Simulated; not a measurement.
# Lattice dynamics of LiCl (model cell, started as NiAs type), part 2 of 2

Aim: the vibrations of LiCl (model cell, started as NiAs type), their spectra, and whether the structure is stable.

DFT PBEsol, scalar-relativistic, plane waves, PAW.

So far. Step 3 (Tight relaxation): The forces vanish by symmetry and the pressure is 0.002 GPa, within the tolerances set. The cell now holds 16.21 Å³/atom. The relaxed cell has a = 3.540, c = 5.975 Å (conventional setting).

The structure was built from a prototype and need not be the compound's stable phase.

### Step 4. Response at finite wavevector

The mesh has a single point along some directions, so zone-edge points there are not solved. Linear response on a 3×3×1 q mesh gives force constants as far as a supercell of that size would.

The input, input.yaml:

```yaml
crystal:
  lattice:
    - [3.5400455173, 2.8987e-06, 0.0]
    - [-1.770025269, 3.0657678992, 0.0]
    - [0.0, 0.0, 5.9747085863]
  atoms:
    - { symbol: Li, position: [0.0, 0.0, 0.0] }
    - { symbol: Li, position: [0.0, 0.0, 0.5] }
    - { symbol: Cl, position: [0.3333333333, 0.6666666667, 0.25] }
    - { symbol: Cl, position: [0.6666666667, 0.3333333333, 0.75] }
kpoints:
  mp_grid: { grid: [6, 6, 4] }
hamiltonian:
  xc: pbesol
scf:
  occupations: { method: fixed }
output:
  eigenvalues: true
phonons:
  method: dfpt
  dielectric: true
  rigid_motions: translations
  raman: true
  qmesh: [3, 3, 1]
  temperatures: { t_max: 1000, t_step: 50 }
  qpath:
    path:
      - [[0.0, 0.0, 0.0], [0.5, 0.0, 0.0], [0.33333333, 0.33333333, 0.0], [0.0, 0.0, 0.0], [0.0, 0.0, 0.5], [0.5, 0.0, 0.5], [0.33333333, 0.33333333, 0.5], [0.0, 0.0, 0.5]]
      - [[0.5, 0.0, 0.5], [0.5, 0.0, 0.0]]
      - [[0.33333333, 0.33333333, 0.5], [0.33333333, 0.33333333, 0.0]]
    npoints: 10
```

Started as:

```bash
$ dft run input.yaml --threads 4 --pin off --max-ram 7168MiB --backend cpu --events-out ev --progress --plain --runs-dir out
```

Numbers of over 12 decimals in the logs are rounded to 6 here.

What it wrote:

```text
Warning: phonons: the dynamical matrix that this run interpolates holds no multipole term above the dipole-dipole one, and a site of this crystal is no centre of inversion, so its interpolated transverse optical and acoustic branches and sound speeds can stay off near Gamma, and the density of states and the thermodynamics with them. What a run solves at a wave vector of phonons.qpoints, Gamma apart, where the deck admits one, is free of this, and under fd what a larger phonons.supercell samples
[...]
Crystal: 4 atoms, lattice volume = 64.843 Å³
Basis set: ecut = 420 eV, 1285 PW (Γ), exchange–correlation on 48×48×80 points (8 copies of the dense FFT grid, shifted against one another)
Bands: 14, of which v1, the nominal top of the filled ones, is band 10 counted from 1 (9 counted from 0)
Symmetry: 24 space group operations
k-points: 47 of 144 (irreducible under 2 space group operations, time reversal used)
[...]
SCF iter   1: F=—  HF=-2534.909898 eV  |F-HF|=—  |Δ(HF+E_count)|=         —  Δρ=3.87e-3  dr2=1.27e-2  ethr=1.77e-3  ⟨swp⟩=4.3  Hψ=2924  notcnv=0  defer=23
[...]
SCF iter   6: F=-2534.903416 eV  HF=-2534.903416 eV  |F-HF|=1.36e-12  |Δ(HF+E_count)|=   3.47e-9  Δρ=3.29e-7  dr2=5.25e-11  ethr=1.00e-12  ⟨swp⟩=7.7  Hψ=4080  notcnv=0
SCF 1 converged in 6 iterations: F = -2534.903416 eV  dr2 = 5.25e-11
[...]
DFPT response loops at Γ: preconditioner auto → none (the input reference at scf.mixing.eps_inf says where Resta's filter doesn't serve); β = 0.50; Broyden in place of MSR1
── the response to a field inside a basis, on 10×10×6 k-points: an SCF that follows is theirs, and a resumed run solves both again ──
Bands: 11, of which v1, the nominal top of the filled ones, is band 10 counted from 1 (9 counted from 0)
k-points: 90 of 600 (irreducible under 8 space group operations)
[...]
Eigensolver: Dense (90 Hₖ)
SCF iter   1: F=—  HF=-2534.901519 eV  |F-HF|=—  |Δ(HF+E_count)|=         —  Δρ=9.45e-5  dr2=8.14e-7  ethr=1.00e-1
[...]
SCF iter   4: F=-2534.901520 eV  HF=-2534.901520 eV  |F-HF|=3.96e-11  |Δ(HF+E_count)|=  6.09e-10  Δρ=4.62e-7  dr2=4.72e-11  ethr=1.32e-11
SCF 1 converged in 4 iterations: F = -2534.901520 eV  dr2 = 4.72e-11
[...]
NSCF: frozen V_eff on 21 k-points
[...]
SCF converged after 6 iterations
Free energy (F): -2534.903416 eV
[...]
Internal energy: -2534.903416 eV  (E = F + TS)
E sigma→0 (E₀):  -2534.903416 eV
Fermi energy:    2.053218 eV
[...]
--- Band table (eV; the first three rows and the last of 47) ---
  k-point 0: bands = [... 6 lower, 1.8308, 1.8598, 2.0532, 2.0532, 8.3642, 8.6528, 12.1975, 12.1975]
  k-point 1: bands = [... 6 lower, 1.8642, 1.8642, 2.0217, 2.0217, 8.8354, 8.8374, 12.1666, 12.1666]
  k-point 2: bands = [... 6 lower, 1.9439, 1.9439, 1.9439, 1.9439, 9.1652, 9.1652, 12.3821, 12.3821]
  k-point 46: bands = [... 6 lower, 0.2834, 0.6814, 0.9993, 1.5033, 9.5714, 10.8007, 11.1451, 11.4121]
--- Phonons (Γ-DFPT): 4 representative perturbations + reference, on 47 of 144 k-points (Σ response iterations 15) ---
  k mesh reduced under 2 symmetry operations, with k and −k counted as one. Each operation leaves every solved perturbation unchanged. A smaller set is not considered because the run solves the response to a homogeneous field
  ASR residual: 3.916e-4 → 0.000e0 eV/Å²; symmetrization residual: 3.401e-5 eV/Å²
  ASR residual per site (eV/Å²): 1.92e-5 1.92e-5 3.92e-4 3.92e-4
  Γ frequencies (cm⁻¹): 0.00 0.00 0.00 121.35 121.35 179.46 179.46 201.26 212.74 221.09 221.09 451.90
  ε∞ (high-frequency dielectric tensor):
        3.081860    -0.000000     0.000000
       -0.000000     3.081860     0.000000
        0.000000     0.000000     3.073331
  ε⁰ (static dielectric tensor: ions relaxed, cell fixed):
       10.291231    -0.000000     0.000000
       -0.000000    10.291231     0.000000
        0.000000     0.000000    11.185985
  ε⁰ − ε∞ (ionic part):
        7.209371    -0.000000     0.000000
       -0.000000     7.209371     0.000000
        0.000000     0.000000     8.112653
  softest optical mode at Γ: 121.35 cm⁻¹; the repairs (sum rule, projections) moved no ω² at Γ by more than (4.36 cm⁻¹)²
  Born effective charges Z* (e; rows j = field, columns β = displacement):
    site 0:
         1.16084   -0.00000   -0.00000
        -0.00000    1.16084    0.00000
        -0.00000    0.00000    1.18496
    site 1:
         1.16084   -0.00000    0.00000
        -0.00000    1.16084   -0.00000
         0.00000   -0.00000    1.18496
    site 2:
        -1.16084    0.00000   -0.00000
         0.00000   -1.16084    0.00000
        -0.00000    0.00000   -1.18496
    site 3:
        -1.16084    0.00000   -0.00000
         0.00000   -1.16084    0.00000
        -0.00000    0.00000   -1.18496
  Z* charge neutrality: 6.011e-4 e pre-enforcement
  solved inside a basis spanned on kpoints, on 10×10×6 k-points: ε∞ is read to err by 6.7e-3, Z* by 7.6e-3 e (field_mesh: kpoints solves on kpoints); Z* is corrected for what the basis lacks
  Raman tensors (in the event stream and the table raman_tensors.tsv): an entry may err by 4.5e-4 Å², one of the second-order susceptibility by 4.1e-21 pm/V (basis, points and sum rule); their sum over the sites missed zero by 1.388e-16 Å² ahead of its enforcement
  optical modes at Γ without the LO–TO term, one row a degenerate level:
      ω (cm⁻¹)  modes    IR ((D/Å)²/amu)  static Raman (Å⁴/amu)  depolarisation
        121.35      2             0.0000                 0.1375           0.750
        179.46      2             0.0000                 0.0000               —
        201.26      1             0.0000                 0.0000               —
        212.74      1            11.1631                 0.0000               —
        221.09      2            21.4268                 0.0000               —
        451.90      1             0.0000                 0.0000               —
  optical modes at Γ + LO–TO along q̂ = [1.0000, 0.0000, 0.0000]:
      ω (cm⁻¹)  modes    IR ((D/Å)²/amu)  static Raman (Å⁴/amu)  depolarisation
        121.35      2             0.0000                 0.1375           0.750
        179.46      2             0.0000                 0.0000               —
        201.26      1             0.0000                 0.0000               —
        212.74      1            11.1631                 0.0000               —
        221.09      1            10.7134                 0.0000               —
        404.01      1            10.7134                 0.0000               —
        451.90      1             0.0000                 0.0000               —
  optical modes at Γ + LO–TO along q̂ = [0.0000, 1.0000, 0.0000]:
      ω (cm⁻¹)  modes    IR ((D/Å)²/amu)  static Raman (Å⁴/amu)  depolarisation
        121.35      2             0.0000                 0.1375           0.750
        179.46      2             0.0000                 0.0000               —
        201.26      1             0.0000                 0.0000               —
        212.74      1            11.1631                 0.0000               —
        221.09      1            10.7134                 0.0000               —
        404.01      1            10.7134                 0.0000               —
        451.90      1             0.0000                 0.0000               —
  optical modes at Γ + LO–TO along q̂ = [0.0000, 0.0000, 1.0000]:
      ω (cm⁻¹)  modes    IR ((D/Å)²/amu)  static Raman (Å⁴/amu)  depolarisation
        121.35      2             0.0000                 0.1375           0.750
        179.46      2             0.0000                 0.0000               —
        201.26      1             0.0000                 0.0000               —
        221.09      2            21.4268                 0.0000               —
        405.87      1            11.1631                 0.0000               —
        451.90      1             0.0000                 0.0000               —
--- Phonons (arbitrary-q DFPT): 3 irreducible q on the 3×3×1 mesh ---
  q = [0.0000, 0.0000, 0.0000] (star 1, of the zone-centre solve; hermiticity 2.18e-5, symmetrization 1.09e-5): -0.00 0.00 0.00 121.35 121.35 179.46 179.46 201.26 212.74 221.09 221.09 451.90
  q = [0.0000, 0.3333, 0.0000] (star 6, 6 solved perturbations in 651 linear systems a pass and spin channel, the states on 144 of 144 k-point pairs; hermiticity 2.93e-7, symmetrization 1.57e-7): 95.83 99.24 134.57 168.62 172.21 184.84 198.67 205.45 216.34 220.22 324.76 403.11
[...]
sum rule: each row above includes the acoustic sum rule's correction from the zone centre's row sums; it moved no ω² by more than (1.73 cm⁻¹)²
  mesh force constants: q→R imaginary residual 1.29e-16; ASR residual 3.916e-4 → 0.000e0 eV/Å²; symmetrization residual 1.776e-15 eV/Å²
  interpolated dispersion: 94 rows × 12 modes
  density of states and harmonic sums: on the 21×21×11 q-mesh, interpolated from the force constants of a 3×3×1 supercell (with the dipole–dipole term)
  largest difference from the sums on the solved wave vectors: F 5.11e-2 eV, S 7.99e-5 and C_V 2.85e-5 eV/K
  zero-point energy: 0.151703 eV/cell   skipped modes (ω ≤ 0): 3   left out of the sums: 5.15e-5 of the cell's modes: C_V's classical limit lies that fraction below 3 k_B per atom; for a crystal, a wire or a layer, F and S can be off by more, and a phonons.interpolated_qmesh denser along its periods is the remedy for the sampling
```

Wall time 99 s (4 threads of Intel Xeon Platinum 8488C (Sapphire Rapids), shared host); peak memory 1.1 GiB.

Numbers from this step:

- sum-rule residual before enforcement: 3.92e-4 eV/Å²
- miss of the charge sum rule: 6.01e-4 e
- estimated error of the dielectric tensor: 0.006659
- estimated error of the Born charges: 0.007561 e
- point group: 6/mmm
- highest optical mode at the zone centre (no LO-TO term): 451.9 cm⁻¹
- lowest optical zone-centre mode: 121.3 cm⁻¹
- mean high-frequency dielectric constant: 3.079
- largest Born charge (third of the trace): 1.169 e
- mean static dielectric constant: 10.59
- top of the zone-centre spectrum with the field: 451.9 cm⁻¹
- lowest mode on the q mesh (acoustic modes at Γ apart): 95.83 cm⁻¹
- highest frequency at a solved wavevector (no LO-TO term at Γ): 451.9 cm⁻¹

Optical modes at the zone centre, without and with the macroscopic field of the longitudinal modes; each column is sorted by frequency, so a row need not hold one and the same mode. Modes with and without the field, by row:

```csv
rank among optical modes,no field (cm⁻¹),"q along (1, 0, 0) (cm⁻¹)","q along (0, 0, 1) (cm⁻¹)"
1,121.3,121.3,121.3
2,121.3,121.3,121.3
3,179.5,179.5,179.5
4,179.5,179.5,179.5
5,201.3,201.3,201.3
6,212.7,212.7,221.1
7,221.1,221.1,221.1
8,221.1,404,405.9
9,451.9,451.9,451.9
```

Born charge (rows field, columns displacement) (e), principal values of the symmetric part by kind of site:

```csv
atom,atoms with these values,low,middle,high,mean
Li1,2,1.16,1.16,1.19,1.17
Cl3,2,-1.19,-1.16,-1.16,-1.17
```

In full for Li1:

```
1.16 0.00 0.00
0.00 1.16 0.00
0.00 0.00 1.19
```

High-frequency dielectric tensor:

```
3.08 0.00 0.00
0.00 3.08 0.00
0.00 0.00 3.07
```

Static dielectric tensor (ions relaxed, fixed cell):

```
10.29  0.00  0.00
 0.00 10.29  0.00
 0.00  0.00 11.19
```

Transverse modes. Lines of the infrared spectrum (strongest = 100):

```csv
position (cm⁻¹),label,relative intensity
121,E2g,0.0
180,E2u,0.0
201,B1g,0.0
213,A2u,52
221,E1u,100
452,B2u,0.0
```

Activity x (w_L - w)^4 (n + 1)/w, 532 nm, 300 K; modes without the macroscopic field alone. Lines of the Raman spectrum (strongest = 100):

```csv
position (cm⁻¹),label,relative intensity
121,E2g,100
180,E2u,0.0
201,B1g,0.0
213,A2u,0.0
221,E1u,0.0
452,B2u,0.0
```

Frequencies (cm⁻¹) solved at each irreducible wavevector; negative means imaginary. Frequencies by wavevector, by row:

```csv
q in reciprocal lattice units,star,mode 1,mode 2,mode 3,mode 4,mode 10,mode 11,mode 12
0 0 0,1,0,0,0,121.3,221.1,221.1,451.9
0 0.3333 0,6,95.8,99.2,134.6,168.6,220.2,324.8,403.1
0.3333 0.3333 0,2,141.7,141.7,163.9,181.8,288.1,288.1,306.1
```

Symmetry leaves 3 wavevectors to solve. The lowest mode among them, the acoustic zeros apart, lies at q = (0, 0.333, 0) and is real, 95.8 cm⁻¹.

### Step 5. Another isotope, element Cl, natural mass 35.45 amu

An isotope changes the mass and not the force constants, so no new electronic calculation is needed; the shifts show which modes move this element.

The same force constants with the mass of Cl changed from 35.450 to 36.966 u (phonopy, no LO-TO term). Both lists are sorted by frequency; levels can cross, so a row need not hold one and the same mode. Modes under 3 cm⁻¹ are left out. Isotope shifts, by row:

```csv
q,rank,natural mass (cm⁻¹),changed mass (cm⁻¹)
0 0 0,4,121.3,118.8
0 0 0,5,121.3,118.8
0 0 0,6,179.5,179.5
0 0 0,7,179.5,179.5
0 0 0,8,201.3,197.1
0 0 0,9,212.7,212
0 0 0,10,221.1,220.3
0 0 0,11,221.1,220.3
0 0 0,12,451.9,451.9
0 0.3333 0,1,95.83,94.06
0 0.3333 0,2,99.24,97.48
0 0.3333 0,3,134.6,131.9
0 0.3333 0,4,168.6,165.6
0 0.3333 0,5,172.2,168.8
0 0.3333 0,6,184.8,181.1
0 0.3333 0,7,198.7,198.7
0 0.3333 0,8,205.4,204.8
0 0.3333 0,9,216.3,215.5
0 0.3333 0,10,220.2,219.8
0 0.3333 0,11,324.8,324.6
0 0.3333 0,12,403.1,402.7
0.3333 0.3333 0,1,141.7,138.8
0.3333 0.3333 0,2,141.7,138.8
0.3333 0.3333 0,3,163.9,160.5
0.3333 0.3333 0,4,181.8,178
0.3333 0.3333 0,5,181.8,178
0.3333 0.3333 0,6,194.9,190.8
0.3333 0.3333 0,7,195.6,195.6
0.3333 0.3333 0,8,221.7,221.7
0.3333 0.3333 0,9,221.7,221.7
0.3333 0.3333 0,10,288.1,288.1
0.3333 0.3333 0,11,288.1,288.1
0.3333 0.3333 0,12,306.1,306.1
```

A mode of this element alone would shift by -2.07 %. The highest zone-centre frequency without the field goes from 451.9 to 451.9 cm⁻¹ (+0.0 %). The product of the frequency ratios over all optical modes at Γ is 0.930; the product rule, (m/m′)^(3k/2) (M′/M)^(3/2) with k = 2 such atoms and M the mass of the cell, gives 0.930.

### Step 6. Isotope substitution, element Li, natural mass 6.94 amu

The same for Li, from 6.94 to 6.02 u.

A mode of this element alone would shift by +7.41 %. The highest zone-centre frequency without the field goes from 451.9 to 485.4 cm⁻¹ (+7.4 %). The product of the frequency ratios over all optical modes at Γ is 1.486; the product rule, (m/m′)^(3k/2) (M′/M)^(3/2) with k = 2 such atoms and M the mass of the cell, gives 1.486.

### Step 7. What came out

```json
{
 "space group after relaxation (within 0.01 Å)": "P6_3/mmc",
 "volume per atom": "16.2 Å³",
 "gap on the k-mesh": "6.31 eV",
 "highest optical mode at the zone centre (no LO-TO term)": "452 cm⁻¹",
 "top of the zone-centre spectrum with the field": "452 cm⁻¹",
 "lowest optical zone-centre mode": "121 cm⁻¹",
 "mean high-frequency dielectric constant": "3.08",
 "mean static dielectric constant": "10.6",
 "largest Born charge (third of the trace)": "1.17 e",
 "lowest mode on the q mesh (acoustic modes at Γ apart)": "95.8 cm⁻¹",
 "imaginary modes on the 3×3×1 q mesh": "none"
}
```

The structure is a minimum as far as tested: no mode is imaginary at the 3 irreducible wavevectors of the 3×3×1 mesh, and the softest away from the acoustic zeros lies at 96 cm⁻¹. Without the field, the optical modes at Γ span 121 to 452 cm⁻¹. The macroscopic field leaves the top of the zone-centre spectrum where it is. Lattice motion raises the mean dielectric constant from 3.079 to 10.59. The strongest infrared line is at 221 cm⁻¹. Averaged over orientations, the strongest Raman line at 532 nm and 300 K is at 121 cm⁻¹. The q mesh is too sparse to interpolate, so only the solved wavevectors are given. The program warns that the interpolation holds no quadrupole term, so branches close to Γ can be off in this crystal. The starting cell was built on a prototype and not taken from a measurement, so the phase need not exist. These are harmonic frequencies at zero temperature: anharmonic shifts, linewidths and thermal expansion are left out.

[Logs are printed without paths, hosts, clocks, repeated set-up lines and the standing remarks that a program may print on its own settings, such as how far it seeks lower states.]

[Hosts, paths, dates, database ids (printed as entryN), source tags and the programs' standing remarks are cut or masked in the printed files.]
